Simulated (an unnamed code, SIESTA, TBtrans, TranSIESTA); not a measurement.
## Green-function transport: Re chain with one bond drawn out by 2.0 Å

Aim: how much does the transmission of Re chain with one bond drawn out by 2.0 Å hang on the level of theory, and what does each level cost? The current runs along the third cell vector; the first and last atoms are layers of the leads.

Calculated with SIESTA 5.4.2, TranSIESTA 5.4.2, TBtrans 5.4.2 and the unnamed code; PBE, numerical atomic orbitals (DZP), PseudoDojo norm-conserving files converted to PSML; other levels are named step by step, in the first sound run; inputs show where later runs differ.

## 1. The structure

The cell holds 12 atoms: 12 Re. Cell: a = 9.000 Å, b = 9.000 Å, c = 29.000 Å, α = 90.0°, β = 90.0°, γ = 90.0°. Regions: left electrode layer, 4 atoms (4 Re); scattering region, 4 atoms (4 Re); right electrode layer, 4 atoms (4 Re). Vacuum lies along a and b. The structure's axis is c.

Coordinates:

```xyz
12
Lattice="9.0000 0.0000 0.0000 0.0000 9.0000 0.0000 0.0000 0.0000 29.0000" Properties=species:S:1:pos:R:3
Re    4.5000    4.5000    1.1250
Re    4.5000    4.5000    3.3750
Re    4.5000    4.5000    5.6250
Re    4.5000    4.5000    7.8750
Re    4.5000    4.5000   10.1250
Re    4.5000    4.5000   12.3750
Re    4.5000    4.5000   16.6250
Re    4.5000    4.5000   18.8750
Re    4.5000    4.5000   21.1250
Re    4.5000    4.5000   23.3750
Re    4.5000    4.5000   25.6250
Re    4.5000    4.5000   27.8750
```

## 2. Bulk run of the lead

The half-infinite leads enter through self-energies, which come from the Hamiltonian of one bulk principal layer. This run also gives the lead's Fermi level, to which the junction is matched.

Contents of ELEC.fdf:

```
SystemLabel ELEC
NumberOfAtoms 4
NumberOfSpecies 1
%block ChemicalSpeciesLabel
  1 75 Re
%endblock ChemicalSpeciesLabel
LatticeConstant 1.0 Ang
%block LatticeVectors
  9.000000 0.000000 0.000000
  0.000000 9.000000 0.000000
  0.000000 0.000000 9.000000
%endblock LatticeVectors
AtomicCoordinatesFormat Ang
%block AtomicCoordinatesAndAtomicSpecies
  4.500000 4.500000 1.125000 1
  4.500000 4.500000 3.375000 1
  4.500000 4.500000 5.625000 1
  4.500000 4.500000 7.875000 1
%endblock AtomicCoordinatesAndAtomicSpecies
XC.Functional GGA
XC.Authors PBE
PAO.BasisSize DZP
PAO.EnergyShift 0.01 Ry
PAO.SplitNorm 0.15
Mesh.Cutoff 300 Ry
ElectronicTemperature 300 K
Spin non-polarized
MaxSCFIterations 200
SCF.MustConverge true
SCF.DM.Tolerance 0.0001
SCF.H.Tolerance 0.001 eV
SCF.Mixer.Method Pulay
SCF.Mixer.Weight 0.1
SCF.Mixer.History 10
WriteMullikenPop 1
%block kgrid.MonkhorstPack
  1 0 0 0.0
  0 1 0 0.0
  0 0 34 0.0
%endblock kgrid.MonkhorstPack
Diag.ParallelOverK true
TS.HS.Save true
TS.DE.Save true
```

Command:

```bash
OMP_NUM_THREADS=1 mpirun -n 2 siesta ELEC.fdf > dzp.lead.out
```

The log of the run:

```text
[set-up: chosen lines alone; mixer, timer, moment and ruler lines and repeats of a warning are left out throughout]
                           *  WELCOME TO SIESTA  *
reinit: Reading from file ELEC.fdf
reinit: System Label: ELEC
Semicore shell(s) with  8 electrons included in the valence for Re
%block PAO.Basis                 # Define Basis set
# WARNING: This information might be incomplete!
Re                    5                    # Species label, number of l-shells
 n=5   0   1                         # n, l, Nzeta
   2.694
   1.000
 n=6   0   2                         # n, l, Nzeta
   6.393      4.691
   1.000      1.000
 n=5   1   1                         # n, l, Nzeta
   3.189
   1.000
 n=6   1   1                         # n, l, Nzeta
   6.393
   1.000
 n=5   2   2                         # n, l, Nzeta
   5.328      3.659
   1.000      1.000
%endblock PAO.Basis
siesta: System type = chain
initatomlists: Number of atoms, orbitals, and projectors:      4    76   128
redata: Spin configuration                          = none
redata: Mesh Cutoff                                 =   300.0000 Ry
redata: Max. number of SCF Iter                     =      200
Total number of electrons:    60.000000
siesta: k-grid: Number of k-points = 18
Attempting to read DM from file... Failed...
InitMesh: MESH = 96 x 96 x 96 = 884736
InitMesh: Mesh cutoff (required, used) =   300.000   314.456 Ry
[...]
iscf     Eharris(eV)        E_KS(eV)     FreeEng(eV)     dDmax    Ef(eV) dHmax(eV)
   scf:    1    -9400.206094    -9412.920390    -9412.936719  0.993569 -1.690473  9.717961
   scf:    2    -9416.734410    -9414.898302    -9414.914727  0.148121 -2.160000  7.557606
   scf:    3    -9419.237173    -9417.865371    -9417.880647  0.448640 -3.801483  0.291082
   scf:    4    -9417.884532    -9417.875277    -9417.891816  0.007029 -3.793775  0.158544
   scf:    5    -9417.876567    -9417.877137    -9417.896188  0.011568 -3.773559  0.067594
   scf:    6    -9417.874592    -9417.875946    -9417.895070  0.003015 -3.760571  0.126838
   scf:    7    -9417.879953    -9417.878869    -9417.896738  0.010319 -3.788438  0.054426
   scf:    8    -9417.878855    -9417.878863    -9417.896781  0.000230 -3.788327  0.051502
   scf:    9    -9417.878626    -9417.878772    -9417.897026  0.001753 -3.783908  0.018082
   scf:   10    -9417.878596    -9417.878688    -9417.897058  0.000702 -3.782051  0.004481
mix: Pulay -- inversion failed, > SVD [rank/size] 5 / 9
   scf:   11    -9417.878642    -9417.878665    -9417.897060  0.000149 -3.781685  0.001725
   scf:   12    -9417.878651    -9417.878658    -9417.897060  0.000045 -3.781628  0.000989
SCF Convergence by DM+H criterion
max |DM_out - DM_in|         :     0.0000445050
max |H_out - H_in|      (eV) :     0.0009888022
SCF cycle converged after 12 iterations
[...]
siesta: E_KS(eV) =            -9417.8787
[...]
Max    0.000006    constrained
[...]
siesta: Final energy (eV):
siesta:  Band Struct. =   -1921.453906
siesta:       Kinetic =    2619.144817
siesta:       Hartree =    6890.214893
siesta:         Edftu =       0.000000
siesta:       Eso     =       0.000000
siesta:    Ext. field =       0.000000
siesta:         Exch. =   -1752.620095
siesta:         Corr. =    -121.146913
siesta:     Bulk bias =       0.000000
siesta:   Exch.-corr. =   -1873.767009
siesta:  Ion-electron =  -16952.765052
siesta:       Ion-ion =    -100.706306
siesta:       Ekinion =       0.000000
siesta: D3 dispersion =       0.000000
siesta:         Total =   -9417.878658
siesta:         Fermi =      -3.781628
[...]
WARNING: BASIS_ENTHALPY and BASIS_HARRIS_ENTHALPY files are deprecated. They will be removed in future releases.
[...]
Mulliken Atomic Populations:
Atom #   charge [q] valence [e]  Species
     1     0.000003   14.999997  Re
     2    -0.000001   15.000001  Re
     3     0.000001   14.999999  Re
     4    -0.000003   15.000003  Re
--------------------
 Total    -0.000000
[...]
Job completed
Job completed
```

The job ended after 6.2 s (2 MPI ranks of Arm Neoverse V2, shared host; peak memory 0.44 GiB).

Numbers from this step:

```
free energy                                    : -9417.8971 eV
Fermi energy                                   : -3.782 eV
orbitals                                       : 76
largest coupling past the next principal layer : 0 eV
```

SIESTA lists orbital radii in bohr. The longest on the lead's atoms, 6.39 bohr, is 3.38 Å, so two such orbitals overlap up to 6.77 Å; the nearest atoms of layers two apart are 11.25 Å apart. The projectors of the pseudopotentials let the Hamiltonian reach a little farther than the overlap.

A principal layer may touch only the next one. The stored Hamiltonian has no element past the next layer.

## 3. Self-consistent junction, 0 V, case PBE, DZP

This step: PBE, numerical atomic orbitals (DZP), PseudoDojo norm-conserving files converted to PSML; open system by non-equilibrium Green functions (TranSIESTA 5.4.2).

Now the junction itself. A periodic cycle gives a start, then the density is found from Green functions with open boundaries, summed on a complex contour that starts below the deepest valence shell.

Contents of DEV.fdf:

```
SystemLabel DEV
NumberOfAtoms 12
NumberOfSpecies 1
%block ChemicalSpeciesLabel
  1 75 Re
%endblock ChemicalSpeciesLabel
LatticeConstant 1.0 Ang
%block LatticeVectors
  9.000000 0.000000 0.000000
  0.000000 9.000000 0.000000
  0.000000 0.000000 29.000000
%endblock LatticeVectors
AtomicCoordinatesFormat Ang
%block AtomicCoordinatesAndAtomicSpecies
  4.500000 4.500000 1.125000 1
  4.500000 4.500000 3.375000 1
  4.500000 4.500000 5.625000 1
  4.500000 4.500000 7.875000 1
  4.500000 4.500000 10.125000 1
  4.500000 4.500000 12.375000 1
  4.500000 4.500000 16.625000 1
  4.500000 4.500000 18.875000 1
  4.500000 4.500000 21.125000 1
  4.500000 4.500000 23.375000 1
  4.500000 4.500000 25.625000 1
  4.500000 4.500000 27.875000 1
%endblock AtomicCoordinatesAndAtomicSpecies
XC.Functional GGA
XC.Authors PBE
PAO.BasisSize DZP
PAO.EnergyShift 0.01 Ry
PAO.SplitNorm 0.15
Mesh.Cutoff 300 Ry
ElectronicTemperature 300 K
Spin non-polarized
MaxSCFIterations 200
SCF.MustConverge true
SCF.DM.Tolerance 0.002
SCF.H.Tolerance 0.03 eV
TS.SCF.DM.Tolerance 0.0001
TS.SCF.H.Tolerance 2.205e-04 Ry
SCF.Mixer.Method Pulay
SCF.Mixer.Weight 0.1
SCF.Mixer.History 10
WriteMullikenPop 1
%block kgrid.MonkhorstPack
  1 0 0 0.0
  0 1 0 0.0
  0 0 6 0.0
%endblock kgrid.MonkhorstPack
%block TS.Elecs
  Left
  Right
%endblock TS.Elecs
%block TS.Elec.Left
  HS ELEC.TSHS
  DM-init bulk
  chemical-potential Left
  semi-inf-direction -A3
  electrode-position 1
  bulk true
  Eta 0.0001 eV
  Out-of-core true
  tbt.Out-of-core false
%endblock TS.Elec.Left
%block TS.Elec.Right
  HS ELEC.TSHS
  DM-init bulk
  chemical-potential Right
  semi-inf-direction +A3
  electrode-position end -1
  bulk true
  Eta 0.0001 eV
  Out-of-core true
  tbt.Out-of-core false
%endblock TS.Elec.Right
%block TS.ChemPots
  Left
  Right
%endblock TS.ChemPots
%block TS.ChemPot.Left
  mu V/2
  contour.eq
    begin
      C-Left
      T-Left
    end
%endblock TS.ChemPot.Left
%block TS.Contour.C-Left
  part circle
  from -110.0 eV + V/2 to -10 kT + V/2
  points 40
  method g-legendre
%endblock TS.Contour.C-Left
%block TS.Contour.T-Left
  part tail
  from prev to inf
  points 10
  method g-fermi
%endblock TS.Contour.T-Left
%block TS.ChemPot.Right
  mu -V/2
  contour.eq
    begin
      C-Right
      T-Right
    end
%endblock TS.ChemPot.Right
%block TS.Contour.C-Right
  part circle
  from -110.0 eV - V/2 to -10 kT - V/2
  points 40
  method g-legendre
%endblock TS.Contour.C-Right
%block TS.Contour.T-Right
  part tail
  from prev to inf
  points 10
  method g-fermi
%endblock TS.Contour.T-Right
TS.Elecs.Neglect.Principal true
TS.Contours.Eq.Pole 2.5 eV
%block TS.Contours.nEq
  neq
%endblock TS.Contours.nEq
%block TS.Contour.nEq.neq
  part line
  from -|V|/2 - 5 kT to |V|/2 + 5 kT
  delta 0.02 eV
  method mid-rule
%endblock TS.Contour.nEq.neq
SaveElectrostaticPotential true
DM.UseSaveDM true
SolutionMethod transiesta
TS.Voltage 0 eV
TS.SCF.dQ.Converge false
TS.Contours.nEq.Eta 0.005 eV
```

Command:

```bash
OMP_NUM_THREADS=1 mpirun -n 2 siesta DEV.fdf > dzp.scf0.out
```

The log of the run:

```text
[set-up: chosen lines alone; mixer, timer, moment and ruler lines and repeats of a warning are left out throughout]
                           *  WELCOME TO SIESTA  *
reinit: Reading from file DEV.fdf
reinit: System Label: DEV
Semicore shell(s) with  8 electrons included in the valence for Re
# WARNING: This information might be incomplete!
siesta: System type = chain
initatomlists: Number of atoms, orbitals, and projectors:     12   228   384
redata: Spin configuration                          = none
redata: Mesh Cutoff                                 =   300.0000 Ry
redata: Max. number of SCF Iter                     =      200
Total number of electrons:   180.000000
siesta: k-grid: Number of k-points = 4
ts: Voltage                                         =    0.0000 Volts
ts: Electronic temperature                          =  300.000000 K
ts: Solution method                                 =    BTD
ts:           >> Electrodes <<
ts: >> Left
ts:   Semi-infinite direction for electrode         = negative wrt. E3
ts:   Chemical shift                                =    0.000000 eV
ts:   Electronic temperature                        =  300.000000 K
ts:   Bulk H, S in electrode region                 =    T
ts: >> Right
ts:   Semi-infinite direction for electrode         = positive wrt. E3
ts:   Chemical shift                                =    0.000000 eV
ts:   Electronic temperature                        =  300.000000 K
ts:   Bulk H, S in electrode region                 =    T
ts:            >> Residual contour <<
ts:    Number of poles                              =   16
ts:          >> Equilibrium contour <<
 Left principal cell is perfect!
 Right principal cell is perfect!
Attempting to read DM, EDM from TSDE file... Failed...
Attempting to read DM from file... Failed...
transiesta: Initialization run using siesta
InitMesh: MESH = 96 x 96 x 320 = 2949120
InitMesh: Mesh cutoff (required, used) =   300.000   314.456 Ry
[...]
iscf     Eharris(eV)        E_KS(eV)     FreeEng(eV)     dDmax    Ef(eV) dHmax(eV)
   scf:    1   -28180.268698   -28228.030899   -28228.119161  1.223849 -1.719238 23.880184
   scf:    2   -27836.619862   -28121.870051   -28121.976352  1.339365 -2.556263 55.776949
   scf:    3   -28029.413876   -28209.675481   -28209.782272  1.337041 -2.138959 38.145530
   scf:    4   -28198.406468   -28205.156678   -28205.249406  0.176589 -2.283711 42.125582
   scf:    5   -28253.947696   -28249.681215   -28249.777692  0.417409 -3.584874  4.963449
   scf:    6   -28248.940284   -28250.056161   -28250.191673  0.092743 -3.872107  3.744577
   scf:    7   -28250.874721   -28250.578326   -28250.713058  0.051420 -3.893606  1.518253
   scf:    8   -28250.549125   -28250.673437   -28250.814554  0.048046 -3.957204  0.921643
   scf:    9   -28250.659857   -28250.684057   -28250.831547  0.021131 -3.987375  0.548516
   scf:   10   -28250.715806   -28250.716295   -28250.860668  0.017899 -3.932857  0.209646
   scf:   11   -28250.127151   -28250.530058   -28250.676391  0.040870 -3.941412  2.348521
   scf:   12   -28250.686689   -28250.713073   -28250.859192  0.050048 -3.938389  0.164268
   scf:   13   -28250.715507   -28250.715359   -28250.860702  0.003310 -3.933391  0.306422
   scf:   14   -28250.720918   -28250.720349   -28250.865038  0.008894 -3.927569  0.018590
   scf:   15   -28250.720804   -28250.720582   -28250.865115  0.000782 -3.927434  0.014144
SCF Convergence by DM+H criterion
max |DM_out - DM_in|         :     0.0007823887
max |H_out - H_in|      (eV) :     0.0141437802
SCF cycle converged after 15 iterations
[...]
*  WELCOME TO TRANSIESTA  *
[...]
transiesta: Initializing bulk DM in electrodes.
[...]
transiesta: Charge distribution, target =    180.00000
Total charge                  [Q]  :    179.93612
Device                        [D]  :     58.58661
Left                          [E1] :    58.66413
Left                 / device [C1] :     1.34269
Right                         [E2] :    58.66413
Right                / device [C2] :     1.34269
Other                         [O]  :      1.33587
Excess charge                [dQ]  : -6.38787E-02
ts-q:         D        E1        C1        E2        C2         dQ
ts-q:    58.645    58.664     1.284    58.664     1.283 -0.124E+00
[...]
iscf     Eharris(eV)        E_KS(eV)     FreeEng(eV)     dDmax    Ef(eV) dHmax(eV)
ts-scf:    1   -34297.891523   -34300.140690   -34300.140690  0.067966 -3.927434  0.903829
ts-q:    58.799    58.664     1.311    58.664     1.312  0.866E-01
ts-scf:    2   -34308.824155   -34304.713882   -34304.713882  0.062888 -3.927434  1.535684
ts-q:    58.890    58.664     1.310    58.664     1.310  0.175E+00
ts-scf:    3   -34302.823422   -34304.067854   -34304.067854  0.090347 -3.927434  2.298964
ts-q:    58.723    58.664     1.304    58.664     1.304 -0.460E-02
ts-scf:    4   -34302.528594   -34303.371718   -34303.371718  0.037208 -3.927434  0.274659
ts-q:    58.715    58.664     1.309    58.664     1.310 -0.180E-02
ts-scf:    5   -34304.992537   -34304.183087   -34304.183087  0.004994 -3.927434  0.138933
ts-q:    58.714    58.664     1.310    58.664     1.310 -0.221E-02
ts-scf:    6   -34304.325372   -34304.254694   -34304.254694  0.003562 -3.927434  0.131057
ts-q:    58.705    58.664     1.314    58.664     1.314 -0.271E-02
ts-scf:    7   -34305.569573   -34304.912740   -34304.912740  0.009307 -3.927434  0.064338
ts-q:    58.704    58.664     1.314    58.664     1.314 -0.459E-02
ts-scf:    8   -34304.773510   -34304.843398   -34304.843398  0.001771 -3.927434  0.049957
ts-q:    58.698    58.664     1.310    58.664     1.310 -0.178E-01
ts-scf:    9   -34303.676878   -34304.261764   -34304.261764  0.003884 -3.927434  0.057373
ts-q:    58.703    58.664     1.313    58.664     1.313 -0.730E-02
ts-scf:   10   -34305.044873   -34304.652399   -34304.652399  0.001925 -3.927434  0.021613
ts-q:    58.703    58.664     1.312    58.664     1.312 -0.996E-02
ts-scf:   11   -34304.337116   -34304.495055   -34304.495055  0.000871 -3.927434  0.005911
ts-q:    58.702    58.664     1.312    58.664     1.312 -0.962E-02
ts-scf:   12   -34304.556668   -34304.525827   -34304.525827  0.000141 -3.927434  0.003324
ts-q:    58.703    58.664     1.312    58.664     1.312 -0.933E-02
ts-scf:   13   -34304.530084   -34304.527926   -34304.527926  0.000062 -3.927434  0.000789
SCF Convergence by DM+H criterion
max |DM_out - DM_in|         :     0.0000619260
max |H_out - H_in|      (eV) :     0.0007893158
     Q(TS) - Q(dev)          :    -0.0093327614
SCF cycle converged after 13 iterations
[...]
siesta: E_KS(eV) =           -28252.2948
[...]
Max    3.921591    constrained
[...]
Max    3.921591    constrained
[...]
transiesta: Charge distribution, target =    180.00000
Total charge                  [Q]  :    179.99067
Device                        [D]  :     58.70273
Left                          [E1] :    58.66413
Left                 / device [C1] :     1.31189
Right                         [E2] :    58.66413
Right                / device [C2] :     1.31191
Other                         [O]  :      1.33587
Excess charge                [dQ]  : -9.33276E-03
[...]
siesta: Final energy (eV):
siesta:  Band Struct. =   -5785.165310
siesta:       Kinetic =    7843.692893
siesta:       Hartree =   20502.007424
siesta:         Edftu =       0.000000
siesta:       Eso     =       0.000000
siesta:    Ext. field =       0.000000
siesta:         Exch. =   -5253.138946
siesta:         Corr. =    -362.380893
siesta:     Bulk bias =       0.000000
siesta:   Exch.-corr. =   -5615.519840
siesta:  Ion-electron =  -50535.678099
siesta:       Ion-ion =    -446.797133
siesta:       Ekinion =       0.000000
siesta: D3 dispersion =       0.000000
siesta:         Total =  -28252.294755
ts:         E-dN  =       0.000000
ts:     Band Stru =   -1945.669823
ts:       Kinetic =    2619.080021
ts:      Ion-elec =  -51363.298399
ts:         Total =  -34304.527926
siesta:         Fermi =      -3.927434
siesta: Atomic forces (eV/Ang):
siesta:      1    0.000000    0.000000    0.011366
siesta:      2    0.000000    0.000000    0.020365
siesta:      3    0.000000   -0.000000    0.485410
siesta:      4   -0.000000    0.000000   -0.489497
siesta:      5    0.000000    0.000000    3.921510
siesta:      6    0.000000    0.000000   -3.688930
siesta:      7   -0.000000   -0.000000    3.688901
siesta:      8   -0.000000    0.000000   -3.921591
siesta:      9    0.000000   -0.000000    0.489470
siesta:     10    0.000000    0.000000   -0.485360
siesta:     11    0.000000    0.000000   -0.020330
siesta:     12   -0.000000    0.000000   -0.011315
siesta: ----------------------------------------
siesta:    Tot    0.000000    0.000000   -0.000001
[...]
WARNING: BASIS_ENTHALPY and BASIS_HARRIS_ENTHALPY files are deprecated. They will be removed in future releases.
[...]
Mulliken Atomic Populations:
Atom #   charge [q] valence [e]  Species
     1     0.000003   14.999997  Re
     2    -0.000001   15.000001  Re
     3    -0.002290   15.002290  Re
     4     0.014274   14.985726  Re
     5    -0.085878   15.085878  Re
     6     0.078564   14.921436  Re
     7     0.078588   14.921412  Re
     8    -0.085906   15.085906  Re
     9     0.014274   14.985726  Re
    10    -0.002293   15.002293  Re
    11     0.000001   14.999999  Re
    12    -0.000003   15.000003  Re
--------------------
 Total     0.009333
[...]
dhscf: Vacuum level (max, mean) =    0.038631   -0.060149 eV
[...]
Job completed
Job completed
```

Elapsed: 35 s, on 2 MPI ranks; peak memory 0.72 GiB.

This step gave:

| Item | Value |
| --- | --- |
| orbitals | 228 |
| excess charge of the open region | -0.00933 e |

The open region is not held to a fixed charge; it ends 0.0093 electron under neutrality, which is small. The largest force on an atom between the electrode layers and over 3 Å from them is 3.7 eV/Å, so this geometry lies far from its minimum at this level.

[end of part 1 of 4]

[Logs are printed without paths, hosts, clocks, repeated set-up lines and the standing remarks that a program may print on its own settings, such as how far it seeks lower states.]

[Hosts, paths, dates, database ids (printed as entryN), source tags and the programs' standing remarks are cut or masked in the printed files.]

[The hand estimate by Mott's formula is printed only where it lies within 25 % of the full integral.]
